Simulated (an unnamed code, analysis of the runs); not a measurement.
**Scatterers in a linear C chain**

Aim: how strongly do single defects scatter electrons in this chain?

Calculated with the unnamed code; DFT RPBE, plane waves, PAW; relaxation of a chain's period, in the first sound run; inputs show where later runs differ.

This is a report of a sequence of runs, with most program output left out.

### Step 1. Set-up

The cell holds 1 atom: 1 C. Cell: a = 7.500 Å, b = 7.500 Å, c = 1.414 Å, α = 90.0°, β = 90.0°, γ = 90.0°. Vacuum lies along a and b. The structure's axis is c.

### Step 2. Relaxation of atoms and period

Band widths follow the bond lengths, so the chain is relaxed first. The atoms and the third cell vector are free; the box across stays fixed as vacuum. Moments are seeded so that a magnetic state can form if it lies lower. A Fermi-Dirac smearing is set since the result may be a metal. The pressure printed is a third of the stress's trace over the whole box, vacuum included; only the stress along the axis is relaxed.

Input file input.yaml:

```yaml
crystal:
  lattice:
    - [7.5, 0.0, 0.0]
    - [0.0, 7.5, 0.0]
    - [0.0, 0.0, 1.4136]
  atoms:
    - { symbol: C, position: [0.5, 0.5, 0.0], spin: 0.3 }
magnetization:
  spin_polarized: true
kpoints:
  mp_grid: { grid: [1, 1, 57] }
scf:
  occupations: { method: fermi_dirac, width: 0.05 }
hamiltonian:
  xc: rpbe
relax:
  cell: { fix: [a, b, alpha, beta, gamma] }
  max_steps: 60
```

Run with:

```sh
> dft run input.yaml --threads 4 --pin off --max-ram 8192MiB --backend cpu --events-out ev --progress --plain --runs-dir out
```

Run time: 5.3 s. Hardware: 4 threads of AMD EPYC 7B13 (Zen 3), shared host; peak memory 0.35 GiB; 15 s of CPU time.

The steps of the relaxation:

```tsv
step	energy less that of the first step (eV)	largest force component (eV/Å)	pressure (GPa)	volume (Å³)
1	0.0000	0.0000	-6.38	79.52
2	-0.3680	0.0000	-3.50	75.64
3	-0.4773	0.0000	0.84	71.76
4	-0.4818	0.0000	0.01	72.39
5*	-0.4807	0.0000	-0.01	72.39
6	-0.4807	0.0000	0.01	72.38
7*	-0.4807	0.0000	0.01	72.38
```

Relaxation steps marked * repeat the geometry before them on a plane-wave basis chosen anew for their cell, so energy and pressure can jump there.

```tsv
cell as run	before	after	change
c (Å)	1.414	1.287	-9.0 %
```

Final coordinates:

```
C
1.0
     7.50000    0.00000    0.00000
     0.00000    7.50000    0.00000
     0.00000    0.00000    1.28673
C
1
Direct
  0.50000 0.50000 0.00000
```

Numbers from this step:

| Item | Value |
| --- | --- |
| energy at zero smearing | -251.3589 eV |
| cell length along the wire | 1.287 Å |

The cell's length comes to 1.287 Å with no moment.

### Step 3. The perfect wire

This step: DFT RPBE, plane waves, PAW; channels and complex bands of a perfect chain (unnamed code).

At the relaxed period the Bloch states of the perfect chain are found at each energy: those that move forward count the open channels, and those that decay describe how a disturbance dies away inside the wire itself. An energy step of 0.035 eV is under the 0.039 eV that the program asks for its thermal average at 300 K.

input.yaml, the sections that differ from step 2:

```yaml
crystal:
  lattice:
    - [7.5, 0.0, 0.0]
    - [0.0, 7.5, 0.0]
    - [0.0, 0.0, 1.2867277131]
  atoms:
    - { symbol: C, position: [0.5, 0.5, 0.0] }
kpoints:
  mp_grid: { grid: [1, 1, 63] }
output:
  transmission:
    e_range: [-2, 2]
    de: 0.035
    kmesh: [1, 1]
    reduced_basis: true
    leads: [[0, 0]]
# scf, hamiltonian: as in step 2
# magnetization: removed
# relax: removed
```

Run time: 3.5 s. Hardware: 4 threads; peak memory 0.4 GiB; 11 s of CPU time.

This step gave:

- energy at zero smearing: -251.3595 eV
- channels at the energy nearest the Fermi level, one spin: 2
- conductance of the lead as this run defines it: 2.000 G₀
- band gap: 0 eV

The open channels of the lead, one spin stays at 2 for energy from -2 to 1.99 eV.

The slowest values at each energy, most degenerate partners merged, listed up to 1.5 1/Å. Table of Im kz of the slowest decaying states by energy, zero at the Fermi level:

```tsv
energy (eV)	decay 1 (Å⁻¹)	decay 2 (Å⁻¹)	decay 3 (Å⁻¹)	decay 4 (Å⁻¹)
-2.000	0.842	1.25	1.45	1.50
-1.790	0.844	1.23	1.43	1.48
-1.615	0.844	1.21	1.42	1.46
-1.405	0.845	1.19	1.40	1.44
-1.195	0.845	1.16	1.38	1.42
-0.985	0.845	1.14	1.36	1.40
-0.810	0.844	1.12	1.34	1.39
-0.600	0.843	1.09	1.32	1.37
-0.390	0.841	1.06	1.30	1.35
-0.215	0.840	1.04	1.28	1.33
-0.005	0.837	1.01	1.26	1.31
0.205	0.834	0.986	1.24	1.29
0.415	0.831	0.957	1.21	1.27
0.590	0.828	0.932	1.19	1.25
0.800	0.823	0.901	1.17	1.23
1.010	0.819	0.869	1.15	1.20
1.185	0.815	0.841	1.13	1.18
1.395	0.807	0.809	1.10	1.16
1.605	0.771	0.803	1.08	1.14
1.815	0.733	0.797	1.05	1.11
```

By hand: the program gives 2.7549 × 10^14 S/m² over the cell's cross-section of 56.25 Å² = 5.625 × 10^-19 m², so one cell conducts 1.550 × 10^-4 S. Divided by G0 = 2e²/h = 7.748 × 10^-5 S this is 2.00 G0, a resistance of 6.45 kΩ.

At the computed energy nearest the Fermi level there are 2 channels a spin, and the thermal average gives 2.00 G₀.

### Step 4. Relaxing the junction, 16 atoms, defect one C replaced by Cs

This step: DFT RPBE, plane waves, PAW; relaxation of a junction in a chain, ends held (unnamed code).

System of this step: linear C chain, one C replaced by Cs. The cell holds 16 atoms: 15 C and 1 Cs. Cell: a = 7.500 Å, b = 7.500 Å, c = 23.612 Å, α = 90.0°, β = 90.0°, γ = 90.0°. Regions: held atoms, 7 atoms (7 C); free atoms, 9 atoms (8 C and 1 Cs). Vacuum lies along a and b. The structure's axis is c.

9 atoms at the defect are free to relax, while 7 stay where the perfect chain has them, so that the ends still repeat as a lead.

Input file input.yaml:

```yaml
crystal:
  lattice:
    - [7.5, 0.0, 0.0]
    - [0.0, 7.5, 0.0]
    - [0.0, 0.0, 23.6116434099]
  atoms:
    - { symbol: C, position: [0.5, 0.5, 0.0] }
    - { symbol: C, position: [0.5, 0.5, 0.054495475] }
    - { symbol: C, position: [0.5, 0.5, 0.108990949] }
    - { symbol: C, position: [0.5, 0.5, 0.163486424] }
    - { symbol: C, position: [0.5, 0.5, 0.217981898] }
    - { symbol: C, position: [0.5, 0.5, 0.272477373] }
    - { symbol: C, position: [0.5, 0.5, 0.326972847] }
    - { symbol: C, position: [0.5, 0.5, 0.381468322] }
    - { symbol: Cs, position: [0.5, 0.5, 0.5] }
    - { symbol: C, position: [0.5, 0.5, 0.618531678] }
    - { symbol: C, position: [0.5, 0.5, 0.673027153] }
    - { symbol: C, position: [0.5, 0.5, 0.727522627] }
    - { symbol: C, position: [0.5, 0.5, 0.782018102] }
    - { symbol: C, position: [0.5, 0.5, 0.836513576] }
    - { symbol: C, position: [0.5, 0.5, 0.891009051] }
    - { symbol: C, position: [0.5, 0.5, 0.945504525] }
kpoints:
  mp_grid: { grid: [1, 1, 3] }
scf:
  occupations: { method: fermi_dirac, width: 0.05 }
hamiltonian:
  xc: rpbe
relax:
  constraints: [{ sites: [0, 1, 2, 3, 13, 14, 15] }]
  f_tol: 0.03
  max_steps: 40
```

Wall time 14 s (4 threads); peak memory 1.4 GiB.

The steps of the relaxation:

```tsv
step	energy less that of the first step (eV)	largest force component (eV/Å)
1	0.0000	3.0129
2	-0.1214	0.8523
3	-0.1312	0.0195
4	-0.1312	0.0194
```

The run keeps the 16 symmetry operations that it works with, so distortions that break them were not tested.

The atoms that moved most (Å):

```tsv
atom	dx	dy	dz	length
C8	0.000	0.000	-0.039	0.039
C10	0.000	0.000	0.039	0.039
C6	0.000	0.000	-0.034	0.034
C12	0.000	0.000	0.034	0.034
C7	0.000	0.000	-0.015	0.015
C11	0.000	0.000	0.015	0.015
```

This step gave:

| Property | Result |
| --- | --- |
| energy at zero smearing | -9448.3053 eV |

The largest force component on a free atom ends at 0.019 eV/Å, under the limit of 0.03. Cs ends nearest to C at 2.84 Å and C at 2.84 Å.

### Step 5. Transmission between the leads, 16 atoms, defect one C replaced by Cs

This step: DFT RPBE, plane waves, PAW; transmission of a junction in a chain (unnamed code).

The cell is now read as a scatterer between two semi-infinite leads, named by two sites one period apart. The scattering states in its self-consistent potential are matched to the leads' states at each energy. One point across is taken, as for a wire in vacuum.

Input file input.yaml:

```yaml
crystal:
  lattice:
    - [7.5, 0.0, 0.0]
    - [0.0, 7.5, 0.0]
    - [0.0, 0.0, 23.6116434099]
  atoms:
    - { symbol: C, position: [0.5, 0.5, 0.0] }
    - { symbol: C, position: [0.5, 0.5, 0.054495475] }
    - { symbol: C, position: [0.5, 0.5, 0.108990949] }
    - { symbol: C, position: [0.5, 0.5, 0.163486424] }
    - { symbol: C, position: [0.5, 0.5, 0.2179176924] }
    - { symbol: C, position: [0.5, 0.5, 0.2710567648] }
    - { symbol: C, position: [0.5, 0.5, 0.3263541807] }
    - { symbol: C, position: [0.5, 0.5, 0.3798051995] }
    - { symbol: Cs, position: [0.5, 0.5, 0.5] }
    - { symbol: C, position: [0.5, 0.5, 0.6201948005] }
    - { symbol: C, position: [0.5, 0.5, 0.6736458193] }
    - { symbol: C, position: [0.5, 0.5, 0.7289432352] }
    - { symbol: C, position: [0.5, 0.5, 0.7820823076] }
    - { symbol: C, position: [0.5, 0.5, 0.836513576] }
    - { symbol: C, position: [0.5, 0.5, 0.891009051] }
    - { symbol: C, position: [0.5, 0.5, 0.945504525] }
kpoints:
  mp_grid: { grid: [1, 1, 6] }
scf:
  occupations: { method: fermi_dirac, width: 0.05 }
hamiltonian:
  xc: rpbe
output:
  transmission:
    e_range: [-2, 2]
    de: 0.035
    kmesh: [1, 1]
    reduced_basis: true
    leads: [[15, 0]]
  dos: { projected: true, e_range: [-4, 3] }
  write_potential: true
  write_density: true
  volumetric_format: npy
```

Elapsed: 23 s, on 4 threads; peak memory 2 GiB.

Numbers from this step:

```yaml
energy_at_zero_smearing: -9448.3051 eV
transmission_at_the_energy_nearest_the_fermi_level_one_spin: 0.002161
step_of_the_lead_s_hamiltonian: 31.5 meV
conductance_of_the_junction: 0.002164 G₀
```

The transmission, one spin by energy, zero at the Fermi level:

energy (eV), transmission, one spin and a bar from the least value:
```
   -2.000    0.00071 
   -1.790    0.00086 #
   -1.615    0.00100 #
   -1.405    0.00119 ##
   -1.195    0.00139 ####
   -0.985    0.00160 #####
   -0.810    0.00175 #####
   -0.600    0.00189 ######
   -0.390    0.00201 #######
   -0.215    0.00208 #######
   -0.005    0.00216 #######
    0.205    0.00226 ########
    0.415    0.00239 #########
    0.590    0.00255 #########
    0.800    0.00281 ###########
    1.010    0.00318 #############
    1.185    0.00360 ###############
    1.395    0.00429 ##################
    1.605    0.00523 #######################
    1.815    0.00652 ##############################
```

The open channels of the lead, one spin stays at 2 for energy from -2 to 1.99 eV.

Projected DOS an atom over height of the atomic layer and energy from the Fermi level. Layers: C C C C C C C C Cs C C C C C C C (hydrogen named only where alone); broadened by a Gaussian of 0.15 eV, since few k-points sample the long cell.

Ten even steps from '0' (0.00 states/eV) to '9' (2.03 states/eV), each cell a mean:
```
3021120303021120
0000000000000000
0000000000000000
0000000000000000
0101000101000101
0505040505040505
0202020303020202
0000000000000000
0000000000000000
1010101202101010
5040322606223040
1010101818101010
0000000818000000
0100101202101001
0411405404504114
0100101606101001
0000000919000000
3003013303310300
4114015202510411
0000000000000000
0110011000110011
0472066101660274
```
Columns: height of the atomic layer (Å) from 0 to 22.3 (not evenly spaced); rows upwards: energy from the Fermi level (eV) from -3.98 to 1.47.

By hand: the program gives 2.9806 × 10^11 S/m² over the cell's cross-section of 56.25 Å² = 5.625 × 10^-19 m², so one cell conducts 1.677 × 10^-7 S. Divided by G0 = 2e²/h = 7.748 × 10^-5 S this is 0.00216 G0, a resistance of 5964 kΩ.

The conductance is 0.00216 G₀, with 2 channels a spin open in the lead. The lead's Hamiltonian steps by 31.5 meV, which the program calls too much for a lead.

### Step 6. Conductance and thermopower from T(E), 16 atoms

This step: Landauer integrals over the computed T(E), interpolated linearly between its energies (analysis of the runs above).

Conductance and thermopower are moments of T(E) over the thermal window; sliding the window along E stands for a gate that leaves T(E) rigid.

Numbers from this step:

```yaml
conductance_at_300_k_interpolated_from_t_e: 0.002164 G₀
thermopower_at_300_k: -1.391 μV/K
lorenz_number_over_l0: 0.9999
```

T(E) held rigid; rough near sharp steps of T(E). Conductance at 300 K against shift of the leads' level:

```tsv
shift of the leads' level (eV)	conductance at 300 K (G₀)
-1.65	9.7e-4
-1.55	0.00106
-1.40	0.00119
-1.30	0.00129
-1.20	0.00139
-1.10	0.00149
-0.95	0.00163
-0.85	0.00171
-0.75	0.00179
-0.65	0.00186
-0.50	0.00195
-0.40	0.00200
-0.30	0.00205
-0.15	0.00210
-0.05	0.00214
0.05	0.00218
0.15	0.00223
0.30	0.00231
0.40	0.00238
0.50	0.00246
0.65	0.00262
0.75	0.00274
0.85	0.00289
0.95	0.00307
1.10	0.00339
1.20	0.00365
1.30	0.00396
1.40	0.00431
1.55	0.00496
1.65	0.00548
```

T(E) held rigid; rough near sharp steps of T(E). The thermopower at 300 K by shift of the leads' level:

```tsv
shift of the leads' level (eV)	thermopower at 300 K (μV/K)
-1.65	-6.28
-1.55	-6.15
-1.40	-5.84
-1.30	-5.54
-1.20	-5.17
-1.10	-4.74
-0.95	-4.03
-0.85	-3.53
-0.75	-3.04
-0.65	-2.59
-0.50	-2.01
-0.40	-1.71
-0.30	-1.50
-0.15	-1.35
-0.05	-1.36
0.05	-1.44
0.15	-1.61
0.30	-1.98
0.40	-2.29
0.50	-2.64
0.65	-3.24
0.75	-3.67
0.85	-4.11
0.95	-4.56
1.10	-5.23
1.20	-5.68
1.30	-6.12
1.40	-6.54
1.55	-7.14
1.65	-7.52
```

The two levels move by half the bias each and T(E) is held rigid. Current from the zero-bias T(E) against bias:

```tsv
bias (V)	current from the zero-bias T(E) (μA)
0.000	0
0.100	0.0168
0.200	0.0335
0.300	0.0503
0.400	0.0671
0.500	0.0840
0.600	0.101
0.700	0.118
0.800	0.135
0.900	0.152
1.000	0.169
1.100	0.186
1.200	0.203
1.300	0.220
1.400	0.238
1.500	0.255
1.600	0.273
1.700	0.291
1.800	0.309
1.900	0.327
2.000	0.345
```

By hand, Mott's formula: S = −(π²k²T/3e) d ln T/dE, and π²k²T/3e = 7.33 μV/K × eV at 300 K. The computed T is 0.00213 at -0.075 eV and 0.00219 at +0.065 eV, so d ln T/dE ≈ 0.188 per eV and S ≈ -1.38 μV/K, against -1.39 from the integrals.

The thermopower is -1.39 μV/K. The Lorenz ratio is 1.00, where the Wiedemann-Franz law gives 1. Moving the level by up to 0.1 eV either way gives -1.5 to -1.3 μV/K.

### Step 7. Relaxation of the scattering region, 17 atoms, defect Li placed at the side, top site

This step: DFT RPBE, plane waves, PAW; relaxation of a junction in a chain, ends held (unnamed code).

System of this step: linear C chain, Li placed at the side, top site. The cell holds 17 atoms: 16 C and 1 Li. Its edges and angles: a = 7.500 Å, b = 7.500 Å, c = 20.588 Å, α = 90.0°, β = 90.0°, γ = 90.0°. Regions: held atoms, 7 atoms (7 C); free atoms, 10 atoms (9 C and 1 Li). Vacuum lies along a and b. The structure's axis is c.

10 atoms at the defect are free to relax, while 7 stay where the perfect chain has them, so that the ends still repeat as a lead.

Input file input.yaml:

```yaml
crystal:
  lattice:
    - [7.5, 0.0, 0.0]
    - [0.0, 7.5, 0.0]
    - [0.0, 0.0, 20.5876434099]
  atoms:
    - { symbol: C, position: [0.5, 0.5, 0.0] }
    - { symbol: C, position: [0.5, 0.5, 0.0625] }
    - { symbol: C, position: [0.5, 0.5, 0.125] }
    - { symbol: C, position: [0.5, 0.5, 0.1875] }
    - { symbol: C, position: [0.5, 0.5, 0.25] }
    - { symbol: C, position: [0.5, 0.5, 0.3125] }
    - { symbol: C, position: [0.5, 0.5, 0.375] }
    - { symbol: C, position: [0.5, 0.5, 0.4375] }
    - { symbol: C, position: [0.5, 0.5, 0.5] }
    - { symbol: C, position: [0.5, 0.5, 0.5625] }
    - { symbol: C, position: [0.5, 0.5, 0.625] }
    - { symbol: C, position: [0.5, 0.5, 0.6875] }
    - { symbol: C, position: [0.5, 0.5, 0.75] }
    - { symbol: C, position: [0.5, 0.5, 0.8125] }
    - { symbol: C, position: [0.5, 0.5, 0.875] }
    - { symbol: C, position: [0.5, 0.5, 0.9375] }
    - { symbol: Li, position: [0.5, 0.76384, 0.5] }
kpoints:
  mp_grid: { grid: [1, 1, 3] }
scf:
  occupations: { method: fermi_dirac, width: 0.05 }
hamiltonian:
  xc: rpbe
relax:
  constraints: [{ sites: [0, 1, 2, 3, 13, 14, 15] }]
  f_tol: 0.03
  max_steps: 40
```

It took 16 s on 4 threads; peak memory 1 GiB; 58 s of CPU time.

Step by step:

```tsv
step	energy less that of the first step (eV)	largest force component (eV/Å)
1	0.0000	0.6947
2	-0.0180	0.6034
3	-0.0404	0.3891
4	-0.0748	0.2050
5	-0.0847	0.0402
6	-0.0857	0.0297
7	-0.0861	0.0151
```

Forces are held to the 4 operations that the run works with; a distortion that breaks them can't arise in this run.

The atoms that moved most (Å):

```tsv
atom	dx	dy	dz	length
C9	0.000	-0.490	0.000	0.490
Li17	0.000	-0.437	0.000	0.437
C10	0.000	-0.286	0.000	0.286
C8	0.000	-0.286	0.000	0.286
C11	0.000	-0.205	0.006	0.205
C7	0.000	-0.205	-0.006	0.205
C6	0.000	-0.104	-0.002	0.104
C12	0.000	-0.104	0.002	0.104
```

This step gave:

| Property | Result |
| --- | --- |
| energy at zero smearing | -4227.6568 eV |

The largest force component on a free atom ends at 0.015 eV/Å, under the limit of 0.03. Li ends nearest to C at 2.03 Å, C at 2.24 Å and C at 2.24 Å. 1 atom of the wire itself, hydrogen apart, moved by over 0.45 Å, up to 0.49 Å.

(Continued in part 2 of 2.)

[Logs are printed without paths, hosts, clocks, repeated set-up lines and the standing remarks that a program may print on its own settings, such as how far it seeks lower states.]

[Hosts, paths, dates, database ids (printed as entryN), source tags and the programs' standing remarks are cut or masked in the printed files.]
